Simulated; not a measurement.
**What other settings do to the phonons of (PbS)1(PbSe)2 [001] superlattice, started as rocksalt type**

Wanted: the effect of changed and faulty phonon settings on (PbS)1(PbSe)2 [001] superlattice, started as rocksalt type.

Program: an electronic-structure code. Level of theory: DFT LDA, scalar-relativistic, plane waves, PAW. Results are calculated unless marked as measured.

Most raw output is cut from this account.

The structure was built from a prototype and need not be the compound's stable phase.

### Step 1. Starting point

The structure is tetragonal, space group I4/mmm (No. 139). The conventional cell has a = 4.229 Å, b = 4.229 Å, c = 17.924 Å, α = 90.00°, β = 90.00°, γ = 90.00°. Pb has 4 S at 2.99 Å and 2 Se at 3.00 Å nearest. Nearest to Pb lie 1 S at 2.92 Å and 5 Se at 2.99 to 3.04 Å. S has 6 Pb at 2.92 to 2.99 Å nearest. Nearest to Se lie 6 Pb at 2.99 to 3.04 Å. Farther neighbours and most contacts between anions are not listed.

Coordinates:

```cif
data_structure
_symmetry_space_group_name_H-M 'P 1'
_symmetry_Int_Tables_number 1
_cell_length_a 4.2287
_cell_length_b 4.2287
_cell_length_c 9.4479
_cell_angle_alpha 102.932
_cell_angle_beta 77.068
_cell_angle_gamma 90.000
_cell_volume 160.26
loop_
_atom_site_label
_atom_site_type_symbol
_atom_site_fract_x
_atom_site_fract_y
_atom_site_fract_z
_atom_site_occupancy
Pb1 Pb 0.00000 0.00000 0.00000 1
Pb2 Pb 0.33697 0.66303 0.32605 1
Pb3 Pb 0.66303 0.33697 0.67395 1
S4 S 0.50000 0.50000 0.00000 1
Se5 Se 0.83278 0.16722 0.33445 1
Se6 Se 0.16722 0.83278 0.66555 1
```

### Step 2. Zone-centre response

The cell comes from relaxations at this level that are not shown. The zone centre is the only wavevector solved here; it holds the modes that light can see, as far as symmetry allows. No field response is asked, and the gap on the mesh is small against the smearing.

File input.yaml:

```yaml
crystal:
  lattice:
    - [2.9901564609, 2.9901564609, 0.0]
    - [-2.9901564609, 2.9901564609, 0.0]
    - [2.9901564609, 0.0, 8.9622238286]
  atoms:
    - { symbol: Pb, position: [0.0, 0.0, 0.0] }
    - { symbol: Pb, position: [0.3369746693, 0.6630253307, 0.3260506614] }
    - { symbol: Pb, position: [0.6630253307, 0.3369746693, 0.6739493386] }
    - { symbol: S, position: [0.5, 0.5, 0.0] }
    - { symbol: Se, position: [0.8327765682, 0.1672234318, 0.3344468635] }
    - { symbol: Se, position: [0.1672234318, 0.8327765682, 0.6655531365] }
kpoints:
  mp_grid: { grid: [8, 8, 8] }
hamiltonian:
  xc: lda
scf:
  occupations: { method: gaussian, width: 0.1 }
output:
  eigenvalues: true
phonons:
  method: dfpt
```

Command:

```bash
$ dft run input.yaml --threads 8 --pin off --max-ram 14336MiB --backend cpu --events-out ev --progress --plain --runs-dir out
```

It took 2.5 min on 8 threads of Intel Xeon Platinum 8375C at 2.90GHz (Ice Lake), shared host; peak memory 3.8 GiB.

This step gave:

```
volume per atom                                         : 26.71 Å³
gap on the k-mesh                                       : 0.02706 eV
sum-rule residual before enforcement                    : 4.51e-5 eV/Å²
point group                                             : 4/mmm
highest optical mode at the zone centre (no LO-TO term) : 174.5 cm⁻¹
lowest optical zone-centre mode                         : 22.46 cm⁻¹
```

Without the LO-TO term. Patterns of degenerate modes are one choice out of their space. Modes at Γ, with each element's share of the kinetic energy:

```csv
mode,frequency (cm⁻¹),symmetry,Pb %,S %,Se %
1,0.0,acoustic,77,4,19
2,0.0,acoustic,77,4,19
3,0.0,acoustic,77,4,19
4,22.5,Eu,76,6,18
5,22.5,Eu,76,6,18
6,33.5,Eg,82,0,18
7,33.5,Eg,82,0,18
8,50.0,A2u,30,7,62
9,55.0,Eu,38,48,14
10,55.0,Eu,38,48,14
11,72.9,A1g,100,0,0
12,82.0,A2u,93,1,6
13,87.3,Eu,10,41,49
14,87.3,Eu,10,41,49
15,94.3,Eg,18,0,82
16,94.3,Eg,18,0,82
17,124.5,A1g,0,0,100
18,174.5,A2u,0,88,12
```

Displacements in mode 4 (22.5 cm⁻¹), the largest set to 1:
```
Pb1  0.00  1.00  0.00
Pb2  0.00 -0.22  0.00
Pb3  0.00 -0.22  0.00
S4   0.00 -0.76  0.00
Se5  0.00 -0.58  0.00
Se6  0.00 -0.58  0.00
```

Displacements in mode 18 (174.5 cm⁻¹), the largest set to 1:
```
Pb1  0.00  0.00 -0.01
Pb2  0.00  0.00 -0.01
Pb3  0.00  0.00 -0.01
S4   0.00  0.00  1.00
Se5  0.00  0.00 -0.16
Se6  0.00  0.00 -0.16
```

Before it was imposed, the acoustic sum rule was missed by 4.5e-5 eV/Å². Small misses are needed for a sound result but don't prove that mesh and cutoff are converged. The lowest optical mode is real, 22.5 cm⁻¹.

### Step 3. Test: Raman on, field off

The change under test: Raman on, field off. Against the base run the input also has a cap on SCF iterations.

Changes to input.yaml since step 2:

```diff
@@ -18,2 +18,3 @@
   occupations: { method: gaussian, width: 0.1 }
+  max_iter: 70
 output:
@@ -22 +23,3 @@
   method: dfpt
+  raman: true
+  dielectric: false
```

It took 0.02 s on 8 threads; peak memory 0.043 GiB.

The input was rejected at the start.

The program's message: “Error: invalid value for `phonons.raman`: set without dielectric: true under method: dfpt — Raman tensors are formed of the response to a field; remove raman, or set dielectric: true”

The fault put into the input: Raman tensors without the field response.

### Step 4. Test: Fermi-Dirac smearing 0.025 eV

The change under test: Fermi-Dirac smearing 0.025 eV. Smearing changes how the states near the Fermi level or the gap screen a displacement. Against the base run the input also has a 2×2×2 q mesh.

input.yaml, the sections that differ from step 3:

```yaml
scf:
  occupations: { method: fermi_dirac, width: 0.025 }
phonons:
  method: dfpt
  qmesh: [2, 2, 2]
  temperatures: { t_max: 1000, t_step: 50 }
  qpath:
    path:
      - [[0.0, 0.0, 0.0], [0.5, 0.5, 0.0], [0.5, 0.5, 0.25], [0.5, 0.0, 0.5], [0.0, 0.0, 0.0], [0.0, 0.0, 0.5], [0.47217109, 0.0, 0.73608554]]
      - [[0.52782891, 0.0, 0.26391446], [0.0, 0.0, 0.0]]
      - [[0.5, 0.5, 0.0], [0.52782891, 0.47217109, 0.02782891]]
      - [[0.47217109, 0.47217109, 0.5], [0.0, 0.0, 0.5]]
    npoints: 10
# crystal, kpoints, hamiltonian, output: as in step 3
```

It took 5 min on 8 threads; peak memory 8.2 GiB.

The run was cut off at the time limit after its SCF cycle had converged; no result of it is taken.

The program's message: “Warning: rende”

### Step 5. What came out

- highest optical mode at the zone centre (no LO-TO term), base: 174 cm⁻¹
- lowest optical zone-centre mode, base: 22.5 cm⁻¹

**Reading.** With Raman on, field off the run was refused at the start: Raman tensors without the field response. With Fermi-Dirac smearing 0.025 eV the run was stopped at its time limit after 300 s, which says nothing on the setting. With no gap, or one that is small against the smearing, the frequencies hang on the k mesh and the smearing, most of all near Kohn anomalies. A semilocal functional can close a gap that the real compound would have, so the metallic treatment may be an artefact of the level. Spin-orbit coupling is left out, which can matter for the heavy elements here. The starting cell was built on a prototype and not taken from a measurement, so the phase need not exist. These are harmonic frequencies at zero temperature: anharmonic shifts, linewidths and thermal expansion are left out.

[Logs are printed without paths, hosts, clocks, repeated set-up lines and the standing remarks that a program may print on its own settings, such as how far it seeks lower states.]

[Hosts, paths, dates, database ids (printed as entryN), source tags and the programs' standing remarks are cut or masked in the printed files.]
